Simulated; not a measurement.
**Simulated STM of Ni monolayer on Cu(100), started antiferromagnetic**

What would an STM show on Ni monolayer on Cu(100), started antiferromagnetic at several biases?

Main program and level: unnamed code; plane-wave DFT, PBE, built-in PAW, in the first sound run; inputs show where later runs differ.

### 1. The structure

The cell holds 10 atoms: 8 Cu and 2 Ni. Its edges and angles: a = 3.610 Å, b = 3.610 Å, c = 24.154 Å, α = 90.0°, β = 90.0°, γ = 90.0°. Vacuum lies along c.

### 2. Relaxation

The structure is relaxed first, because levels and dipoles at a surface follow the positions of the outer atoms.

input.yaml

```yaml
crystal:
  lattice:
    - [3.61, 0.0, 0.0]
    - [0.0, 3.61, 0.0]
    - [0.0, 0.0, 24.1543636364]
  atoms:
    - { symbol: Cu, position: [0.0, 0.0, 0.3519032887] }
    - { symbol: Cu, position: [0.5, 0.5, 0.3519032887] }
    - { symbol: Cu, position: [0.0, 0.5, 0.4266309871] }
    - { symbol: Cu, position: [0.5, 0.0, 0.4266309871] }
    - { symbol: Cu, position: [0.0, 0.0, 0.5013586854] }
    - { symbol: Cu, position: [0.5, 0.5, 0.5013586854] }
    - { symbol: Cu, position: [0.0, 0.5, 0.5760863838] }
    - { symbol: Cu, position: [0.5, 0.0, 0.5760863838] }
    - { symbol: Ni, position: [0.0, 0.0, 0.6480967113], spin: 3.0 }
    - { symbol: Ni, position: [0.5, 0.5, 0.6480967113], spin: -3.0 }
magnetization:
  spin_polarized: true
kpoints:
  mp_grid: { grid: [8, 8, 1] }
hamiltonian:
  xc: pbe
scf:
  occupations: { method: fermi_dirac, width: 0.1 }
  convergence: { dr2_threshold: 1.0e-08 }
efield:
  axis: 3
  dipole_correction: true
  ramp_position: 0.97
  ramp_width: 0.06
relax:
  f_tol: 0.015
  max_steps: 90
  constraints: [{ sites: [0, 1, 2, 3] }]
output:
  write_potential: true
  write_density: true
  volumetric_format: npy
```

Run with:

```console
$ dft run input.yaml --threads 4 --pin off --max-ram 6144MiB --backend cpu --events-out ev --progress --plain --runs-dir out
```

Numbers of over 12 decimals in the logs are rounded to 6 here.

What it wrote:

```text
Warning: where an SCF of this run starts from atoms to list the orders of its open shells, Ni (site 8, from 0) starts with 2.00 μB on its 3d shell, in the place of the 3.00 μB that the deck gives it: its open shells can hold no more by Hund's first rule. To start from spheres of the given moment, type scf.initial_density.shell_occupations: []
Warning: where an SCF of this run starts from atoms to list the orders of its open shells, Ni (site 9, from 0) starts with -2.00 μB on its 3d shell, in the place of the -3.00 μB that the deck gives it: its open shells can hold no more by Hund's first rule. To start from spheres of the given moment, type scf.initial_density.shell_occupations: []
Engine: dft, aarch64-unknown-linux-gnu
Pseudopotentials: kind: paw
Pseudopotential: Cu, paw, valence charge 19, recommended cutoff 420 eV (normal), Cu.paw
Pseudopotential: Ni, paw, valence charge 18, recommended cutoff 420 eV (normal), Ni.paw
Functional definition: PBE
  parameter kappa = 0.804
  parameter beta = 0.066725
  exchange = pbe_x(kappa = kappa, mu = beta*pi^2/3)
  correlation = pbe_c(beta = beta)
Crystal: 10 atoms, lattice volume = 314.782 Å³
Basis set: ecut = 420 eV, 6145 PW (Γ), exchange–correlation on 50×50×324 points (8 copies of the dense FFT grid, shifted against one another)
Bands: 117, of which v1, the nominal top of the filled ones, is band 94 counted from 1 (93 counted from 0)
Symmetry: 8 space group operations
k-points: 15 of 64
Non-local potential: Cu, projectors of the file, l = 0: 3, l = 1: 2, l = 2: 3, l = 3: 1
Non-local potential: Ni, projectors of the file, l = 0: 3, l = 1: 2, l = 2: 3, l = 3: 1
PAW form: soft (Blöchl's): semilocal exchange-correlation on the pseudo side does not see the compensation charge
PAW one-centre angular grid: Cu, 590 points (default); XC on 64 Gauss nodes
PAW one-centre angular grid: Ni, 590 points (default); XC on 64 Gauss nodes
Initial density: superposition of atomic densities (neutral atoms: chi_scale 0, normalization atom)
Starting moments: Σ|m| = 6 μB on 2 of 10 sites
Initial wavefunctions: pseudopotential atomic-orbital guess
Functional: x = pbe(κ = 0.804, μ = 0.219515), c = pbe(β = 0.066725)
SCF iter   1: F=—  HF=-64680.888828 eV  |F-HF|=—  |Δ(HF+E_count)|=         —  Δρ=9.01e-2 (↑9.01e-2 ↓9.01e-2)  dr2=9.55e1  dr2_m=3.10e0  M=-0.000 μB ∫|m|=2.311 μB  β_m=0.30  ethr=3.10e-3  p=0.000 e·Å  D=1.09e-6 V/Å  ΔV_dip=-0.00 eV  dr2_dipole=1.56e1  V_vac-E_F(+/−)=4.72/4.72 eV  ⟨swp⟩=7.6  Hψ=15088  notcnv=0  defer=144
Mixer restart at iter 1: flushing history
efield: sawtooth ramp at fractional position 0.9700 (set: `efield.ramp_position`, or a place that a band, a saddle search or an elastic batch's reference lends), width 0.0600; the density the first Hamiltonian is built on has a dipole p = 0.000 e·Å; the dipole correction subtracts the counter field D = 1.09e-6 V/Å, which shifts the + side's vacuum level by -0.00 eV against the − side's; the planar-averaged density in the ramp window peaks in size at 3.6e-5 e/Å³
preconditioner: auto → LDOS  [metal: Δε(μ)=0.040 eV  Ē_g=7.967 eV  σ=0.100 eV  W_gap=0.10  n_scr=82 (ndim 8)  ℏωp=21.8 eV  f_vac=0.577  D(μ)=11.36/eV (n_scr^D=98)]
spin=Collinear: LDOS preconditioning applied to the charge; magnetization (m = ρ↑ − ρ↓) channel mixes plain (no charge-response kernel on spin).
SCF iter   2: F=—  HF=-64675.183103 eV  |F-HF|=—  |Δ(HF+E_count)|=    5.71e0  Δρ=3.74e-2 (↑3.73e-2 ↓3.74e-2)  dr2=2.83e1  dr2_m=2.00e0  M=-0.000 μB ∫|m|=2.087 μB  β_m=0.31  ethr=3.10e-3  p=0.010 e·Å  D=5.71e-3 V/Å  ΔV_dip=-0.14 eV  dr2_dipole=8.20e0  V_vac-E_F(+/−)=4.54/4.68 eV  ⟨swp⟩=3.0  Hψ=8537  notcnv=0  defer=338
density mixer auto → msr1: a metal under ldos (density of states about μ 1.75 of a free-electron gas's, 82 screened modes)
SCF iter   3: F=—  HF=-64675.739190 eV  |F-HF|=—  |Δ(HF+E_count)|=   5.56e-1  Δρ=3.24e-2 (↑3.23e-2 ↓3.24e-2)  dr2=1.96e1  dr2_m=1.10e0  M=-0.001 μB ∫|m|=2.010 μB  β_m=0.34  ethr=3.10e-3  p=-0.006 e·Å  D=-3.17e-3 V/Å  ΔV_dip=0.08 eV  dr2_dipole=4.41e0  V_vac-E_F(+/−)=4.44/4.36 eV  ⟨swp⟩=2.0  Hψ=5730  notcnv=0  defer=374
SCF iter   4: F=—  HF=-64677.007766 eV  |F-HF|=—  |Δ(HF+E_count)|=    1.27e0  Δρ=1.16e-2 (↑1.16e-2 ↓1.16e-2)  dr2=1.94e0  dr2_m=2.67e-1  M=-0.001 μB ∫|m|=1.541 μB  β_m=0.44  ethr=3.10e-3  p=-0.026 e·Å  D=-1.48e-2 V/Å  ΔV_dip=0.36 eV  dr2_dipole=3.16e-1  V_vac-E_F(+/−)=4.44/4.08 eV  ⟨swp⟩=2.0  Hψ=4992  notcnv=0  defer=374
SCF iter   5: F=—  HF=-64677.590807 eV  |F-HF|=—  |Δ(HF+E_count)|=   5.83e-1  Δρ=9.97e-3 (↑9.97e-3 ↓9.97e-3)  dr2=5.18e-1  dr2_m=1.08e-1  M=-0.000 μB ∫|m|=1.159 μB  β_m=0.45  ethr=1.03e-3  p=-0.023 e·Å  D=-1.34e-2 V/Å  ΔV_dip=0.32 eV  dr2_dipole=1.34e-2  V_vac-E_F(+/−)=4.73/4.41 eV  ⟨swp⟩=2.2  Hψ=5534  notcnv=0  defer=358
SCF iter   6: F=—  HF=-64677.648500 eV  |F-HF|=—  |Δ(HF+E_count)|=   5.77e-2  Δρ=6.06e-3 (↑6.06e-3 ↓6.06e-3)  dr2=2.15e-1  dr2_m=5.83e-2  M=-0.001 μB ∫|m|=0.956 μB  β_m=0.56  ethr=2.75e-4  p=-0.026 e·Å  D=-1.52e-2 V/Å  ΔV_dip=0.37 eV  dr2_dipole=7.59e-3  V_vac-E_F(+/−)=4.89/4.52 eV  ⟨swp⟩=2.5  Hψ=5815  notcnv=0  defer=342
SCF iter   7: F=—  HF=-64677.728580 eV  |F-HF|=—  |Δ(HF+E_count)|=         —  Δρ=1.08e-2 (↑1.08e-2 ↓1.08e-2)  dr2=1.60e-1  dr2_m=2.73e-1  M=0.000 μB ∫|m|=0.418 μB  β_m=0.56  ethr=1.14e-4  p=-0.022 e·Å  D=-1.24e-2 V/Å  ΔV_dip=0.30 eV  dr2_dipole=1.50e-3  V_vac-E_F(+/−)=4.92/4.62 eV  ⟨swp⟩=2.0  Hψ=5541  notcnv=0  defer=344
SCF iter   8: F=—  HF=-64677.664459 eV  |F-HF|=—  |Δ(HF+E_count)|=   6.41e-2  Δρ=3.93e-3 (↑3.93e-3 ↓3.93e-3)  dr2=5.55e-2  dr2_m=3.01e-2  M=-0.001 μB ∫|m|=0.141 μB  β_m=0.64  ethr=8.51e-5  p=-0.026 e·Å  D=-1.52e-2 V/Å  ΔV_dip=0.37 eV  dr2_dipole=1.22e-3  V_vac-E_F(+/−)=4.99/4.62 eV  ⟨swp⟩=2.0  Hψ=5450  notcnv=0  defer=344
SCF iter   9: F=—  HF=-64677.679888 eV  |F-HF|=—  |Δ(HF+E_count)|=   1.54e-2  Δρ=2.27e-3 (↑2.27e-3 ↓2.22e-3)  dr2=3.23e-2  dr2_m=3.20e-3  M=-0.003 μB ∫|m|=0.049 μB  β_m=0.59  ethr=2.95e-5  p=-0.024 e·Å  D=-1.36e-2 V/Å  ΔV_dip=0.33 eV  dr2_dipole=9.60e-4  V_vac-E_F(+/−)=4.89/4.56 eV  ⟨swp⟩=2.0  Hψ=5786  notcnv=0  defer=342
SCF iter  10: F=—  HF=-64677.682203 eV  |F-HF|=—  |Δ(HF+E_count)|=   2.31e-3  Δρ=9.81e-4 (↑9.81e-4 ↓9.75e-4)  dr2=7.84e-3  dr2_m=6.31e-4  M=-0.005 μB ∫|m|=0.029 μB  β_m=0.57  ethr=1.72e-5  p=-0.026 e·Å  D=-1.48e-2 V/Å  ΔV_dip=0.36 eV  dr2_dipole=6.02e-4  V_vac-E_F(+/−)=4.90/4.55 eV  ⟨swp⟩=2.0  Hψ=5241  notcnv=0  defer=342
[...]
SCF iter   9: F=—  HF=-64677.716687 eV  |F-HF|=—  |Δ(HF+E_count)|=   1.04e-6  Δρ=2.82e-5 (↑2.82e-5 ↓1.85e-5)  dr2=2.12e-6  dr2_m=8.36e-7  M=-1.158 μB ∫|m|=1.296 μB  β_m=0.68  ethr=1.09e-9  p=-0.024 e·Å  D=-1.40e-2 V/Å  ΔV_dip=0.34 eV  dr2_dipole=8.54e-8  V_vac-E_F(+/−)=4.89/4.56 eV  ⟨swp⟩=2.3  Hψ=5975  notcnv=0  defer=348
SCF iter  10: F=—  HF=-64677.716687 eV  |F-HF|=—  |Δ(HF+E_count)|=   1.86e-7  Δρ=1.92e-5 (↑1.92e-5 ↓1.87e-5)  dr2=3.28e-6  dr2_m=1.54e-7  M=-1.158 μB ∫|m|=1.296 μB  β_m=0.55  ethr=1.09e-9  p=-0.024 e·Å  D=-1.39e-2 V/Å  ΔV_dip=0.34 eV  dr2_dipole=4.95e-7  V_vac-E_F(+/−)=4.89/4.56 eV  ⟨swp⟩=2.2  Hψ=6321  notcnv=0  defer=348
SCF iter  11: F=—  HF=-64677.716687 eV  |F-HF|=—  |Δ(HF+E_count)|=   2.85e-7  Δρ=5.91e-6 (↑5.54e-6 ↓5.91e-6)  dr2=4.10e-7  dr2_m=8.80e-9  M=-1.158 μB ∫|m|=1.296 μB  β_m=0.46  ethr=1.09e-9  p=-0.024 e·Å  D=-1.39e-2 V/Å  ΔV_dip=0.34 eV  dr2_dipole=9.98e-8  V_vac-E_F(+/−)=4.89/4.56 eV  ⟨swp⟩=2.0  Hψ=4930  notcnv=0  defer=348
SCF iter  12: F=—  HF=-64677.716687 eV  |F-HF|=—  |Δ(HF+E_count)|=   8.87e-8  Δρ=3.75e-6 (↑3.75e-6 ↓3.51e-6)  dr2=9.77e-8  dr2_m=6.11e-9  M=-1.158 μB ∫|m|=1.296 μB  β_m=0.40  ethr=2.18e-10  p=-0.024 e·Å  D=-1.40e-2 V/Å  ΔV_dip=0.34 eV  dr2_dipole=6.89e-9  V_vac-E_F(+/−)=4.89/4.56 eV  ⟨swp⟩=2.1  Hψ=5081  notcnv=0  defer=348
SCF iter  13: F=—  HF=-64677.716687 eV  |F-HF|=—  |Δ(HF+E_count)|=   2.43e-8  Δρ=1.37e-6 (↑1.37e-6 ↓1.03e-6)  dr2=4.39e-9  dr2_m=1.78e-9  M=-1.158 μB ∫|m|=1.296 μB  β_m=0.43  ethr=5.20e-11  p=-0.024 e·Å  D=-1.40e-2 V/Å  ΔV_dip=0.34 eV  dr2_dipole=2.87e-11  V_vac-E_F(+/−)=4.89/4.56 eV  ⟨swp⟩=2.0  Hψ=4916  notcnv=0  defer=348
SCF iter  14: F=—  HF=-64677.716687 eV  |F-HF|=—  |Δ(HF+E_count)|=   2.71e-8  Δρ=5.64e-7 (↑5.64e-7 ↓4.64e-7)  dr2=7.30e-10  dr2_m=5.07e-10  M=-1.158 μB ∫|m|=1.296 μB  β_m=0.67  ethr=2.34e-12  p=-0.024 e·Å  D=-1.40e-2 V/Å  ΔV_dip=0.34 eV  dr2_dipole=1.45e-10  V_vac-E_F(+/−)=4.89/4.56 eV  ⟨swp⟩=2.7  Hψ=6656  notcnv=0  defer=348
SCF iter  15: F=—  HF=-64677.716687 eV  |F-HF|=—  |Δ(HF+E_count)|=   2.24e-8  Δρ=1.36e-6 (↑1.36e-6 ↓2.49e-7)  dr2=1.41e-8  dr2_m=1.21e-9  M=-1.158 μB ∫|m|=1.296 μB  β_m=0.84  ethr=1.00e-12  p=-0.024 e·Å  D=-1.40e-2 V/Å  ΔV_dip=0.34 eV  dr2_dipole=3.91e-9  V_vac-E_F(+/−)=4.89/4.56 eV  ⟨swp⟩=2.1  Hψ=4713  notcnv=0  defer=348
SCF iter  16: F=-64677.716687 eV  HF=-64677.716687 eV  |F-HF|=6.55e-9  |Δ(HF+E_count)|=   1.94e-9  Δρ=8.21e-7 (↑8.21e-7 ↓3.15e-7)  dr2=4.78e-9  dr2_m=3.01e-10  M=-1.158 μB ∫|m|=1.296 μB  ethr=1.00e-12  p=-0.024 e·Å  D=-1.40e-2 V/Å  ΔV_dip=0.34 eV  dr2_dipole=8.91e-10  V_vac-E_F(+/−)=4.89/4.56 eV  ⟨swp⟩=6.0  Hψ=20819  notcnv=0
the starting moments were not kept: 1 of 2 ended reversed and 1 kept their direction, counting a site from 0.1 of the cell's largest site moment. The largest reversed, site 8 (counted from 0, in the order of the report's site_moments_mub), started with +3.0 μB and closes at -5.7e-1 μB in its sphere. The starting moments cancel, and the net magnetisation is 1.2e0 μB in size, over 0.1 of its absolute magnetisation of 1.2e0 μB.
SCF 3 converged in 16 iterations: F = -64677.716687 eV  dr2 = 4.78e-9
relax step   3: F+E_penalty+E_count = -64677.71668723 eV  Δ(F+E_penalty+E_count) = -2.967e-3 eV  max|allowed force component| = 3.189e-3 eV/Å  Δτ_max = 0.0363 Å  (16 SCF iters, accepted)
NSCF: frozen V_eff on 15 k-points
the search or the solves at the SCF's close seem to have found levels that the self-consistency loop had missed (the run counts 1). By its estimate they hold under 1e-12 electrons; where the run keeps them, the occupations were computed again with them
WARN: The output density's exchange-correlation potential varies sharply where the density is thin. Do not read a vacuum level from v_tot or v_xc, or from such a field of the output density. On a cell that repeats whose density bears no net charge and no dipole along the vacuum's axis use v_es (v_loc + v_h of the components); under efield.dipole_correction with no amplitude use v_es + v_field, which holds any externa [...]
SCF converged after 16 iterations
Magnetization: -1.1579 μB (93.4210 up, 94.5790 down)
Absolute magnetization: 1.3004 μB (∫|ρ↑−ρ↓|, with the PAW one-centre terms)
Spin contamination: 0.0765 ħ² per cell (⟨S²⟩ above its minimum at these occupations)
Per-site moments (μB) at R_I (Å): [(-0.00219753, 1.052970), (-0.00219745, 1.052970), (-0.0035732, 1.052970), (-0.0035732, 1.052970), (0.000994797, 1.052970), (0.000995019, 1.052970), (-0.019016, 1.030499), (-0.019016, 1.030499), (-0.574610, 1.030499), (-0.574611, 1.030499)]
Free energy (F): -64677.716687 eV
Harris-Foulkes:  -64677.716687 eV  (|F-HF|=6.55e-9)
Internal energy: -64677.446280 eV  (E = F + TS)
E sigma→0 (E₀):  -64677.581484 eV
Entropy (-TS):   -0.270407 eV (-27.041 meV/atom)
Fermi energy:    3.334115 eV
Dipole field:    D = -0.013924 V/Å  (p = -0.024221 e·Å, saw-weighted, corrected)
Work function:   Φ+ = 4.8927 eV   Φ− = 4.5563 eV
Levels:          The Fermi level and band energies are counted from a zero that moves with the ramp; work functions are not
--- Per-component energies (eV) ---
  E_band       = -5966.610210
  E_kinetic    = 2959.716771
  E_local      = -435934.600267  (includes V_loc(G=0)·N_el)
  E_nonlocal   = 4408.555341
  E_hartree    = 214213.874197
  E_xc         = -878.260591
  E_vxc        = -1132.503646  (∫ρ·V_xc dr)
  E_paw        = -16578.867929  (= ΣΔE_a)
  E_vpaw       = -4695.545884  (= ΣTr[D̂ρ^β])
  E_aug_tail   = 0.003206  (compensation charges beyond the density's cutoff)
  E_efield     = 0.000169  (sawtooth field / dipole correction)
  E_vefield    = 0.020347  (∫n·V_field dr)
  E_ewald      = 167132.132823
  E_smearing   = -0.270407  (= −TS)
  E_closure    = 0.000000  (closes the sum)
  Σ components = -64677.716687   (vs F -64677.716687, Δ=0.00e0)
--- Forces (eV/Å), atoms counted from 1 ---
  atom   1  Cu     0.00000000     0.00000000     0.11905266
  atom   2  Cu    -0.00000000     0.00000000     0.11905286
  atom   3  Cu     0.00000000     0.00000000    -0.12001426
  atom   4  Cu    -0.00000000     0.00000000    -0.12001426
  atom   5  Cu     0.00000000     0.00000000    -0.00083281
  atom   6  Cu     0.00000000     0.00000000    -0.00083305
  atom   7  Cu     0.00000000     0.00000000     0.00318877
  atom   8  Cu     0.00000000     0.00000000     0.00318877
  atom   9  Ni    -0.00000000     0.00000000    -0.00139277
  atom  10  Ni    -0.00000000     0.00000000    -0.00140484
  max |Σ_I F_I| component: 8.94e-6 eV/Å
--- Band table (eV; the first three rows and the last of 30) ---
  k-point 0 ↑: bands = [... 90 lower, 3.2457, 3.2528, 3.4570, 3.5223, 3.9378, 4.7640, 5.7554, 5.7554, ... 19 higher]
  k-point 1 ↑: bands = [... 90 lower, 3.2143, 3.2212, 3.4707, 3.7348, 3.8844, 4.7159, 5.1896, 6.1710, ... 19 higher]
  k-point 2 ↑: bands = [... 90 lower, 3.0619, 3.1526, 3.2416, 3.3044, 3.3603, 4.4265, 4.6788, 6.0335, ... 19 higher]
  k-point 14 ↓: bands = [... 90 lower, 2.8644, 2.8644, 3.0987, 3.0987, 3.3444, 3.3444, 3.7138, 3.7138, ... 19 higher]
--- Relaxed structure (3 steps of the walk, 3 accepted, 0 SCFs on fresh bases) ---
  F+E_penalty+E_count = -64677.71668723 eV   max|allowed force component| = 3.189e-3 eV/Å
  atoms:
    - { symbol: Cu, position: [0.0, 0.0, 0.351903] }
    - { symbol: Cu, position: [0.5, 0.5, 0.351903] }
    - { symbol: Cu, position: [0.0, 0.5, 0.4266309871] }
    - { symbol: Cu, position: [0.5, 0.0, 0.4266309871] }
    - { symbol: Cu, position: [0, 0.0, 0.502406] }
    - { symbol: Cu, position: [0.5, 0.5, 0.502406] }
    - { symbol: Cu, position: [0, 0.5, 0.578509] }
    - { symbol: Cu, position: [0.5, 0.0, 0.578509] }
    - { symbol: Ni, position: [0, 0.0, 0.650012] }
    - { symbol: Ni, position: [0.5, 0.5, 0.650012] }
```

Run time: 3 min. Hardware: 4 threads of Arm Neoverse V2, shared host; peak memory 1.5 GiB.

Relaxation path:

```csv
step,energy less that of the first step (eV),largest force component (eV/Å)
1,0.0000,0.1805
2,-0.0046,0.1141
3,-0.0076,0.0032
```

Forces are held to the 8 operations that the run works with; a distortion that breaks them can't arise in this run.

The atoms that moved most (Å):

```csv
atom,dx,dy,dz,length
Cu7,0.000,0.000,0.059,0.059
Cu8,0.000,0.000,0.059,0.059
Ni10,0.000,0.000,0.046,0.046
Ni9,0.000,0.000,0.046,0.046
Cu6,0.000,0.000,0.025,0.025
Cu5,0.000,0.000,0.025,0.025
```

The relaxed structure:

```cif
data_structure
_symmetry_space_group_name_H-M 'P 1'
_symmetry_Int_Tables_number 1
_cell_length_a 3.6100
_cell_length_b 3.6100
_cell_length_c 24.1544
_cell_angle_alpha 90.000
_cell_angle_beta 90.000
_cell_angle_gamma 90.000
_cell_volume 314.78
loop_
_atom_site_label
_atom_site_type_symbol
_atom_site_fract_x
_atom_site_fract_y
_atom_site_fract_z
_atom_site_occupancy
Cu1 Cu 0.00000 0.00000 0.35190 1
Cu2 Cu 0.50000 0.50000 0.35190 1
Cu3 Cu 0.00000 0.50000 0.42663 1
Cu4 Cu 0.50000 0.00000 0.42663 1
Cu5 Cu 0.00000 0.00000 0.50241 1
Cu6 Cu 0.50000 0.50000 0.50241 1
Cu7 Cu 0.00000 0.50000 0.57851 1
Cu8 Cu 0.50000 0.00000 0.57851 1
Ni9 Ni 0.00000 0.00000 0.65001 1
Ni10 Ni 0.50000 0.50000 0.65001 1
```

This step gave:

```
energy at zero smearing        : -64677.5815 eV
total moment                   : -1.158 μB
work function, upper face      : 4.893 eV
work function, lower face      : 4.556 eV
dipole along the normal        : -0.02422 e·Å
step between the vacuum levels : 0.3363 eV
```

Site moment by atom:

```csv
atom,site moment (μB)
Cu1,-0.002
Cu2,-0.002
Cu3,-0.004
Cu4,-0.004
Cu5,0.001
Cu6,0.001
Cu7,-0.019
Cu8,-0.019
Ni9,-0.575
Ni10,-0.575
```

The relaxation took 3 steps and lowered the energy by 0.0076 eV; the largest force on the free atoms ends at 0.0032 eV/Å.

The work function of the upper face is 4.89 eV.

(Part 1 of 3 ends here.)

[Logs are printed without paths, hosts, clocks, repeated set-up lines and the standing remarks that a program may print on its own settings, such as how far it seeks lower states.]

[Hosts, paths, dates, database ids (printed as entryN), source tags and the programs' standing remarks are cut or masked in the printed files.]
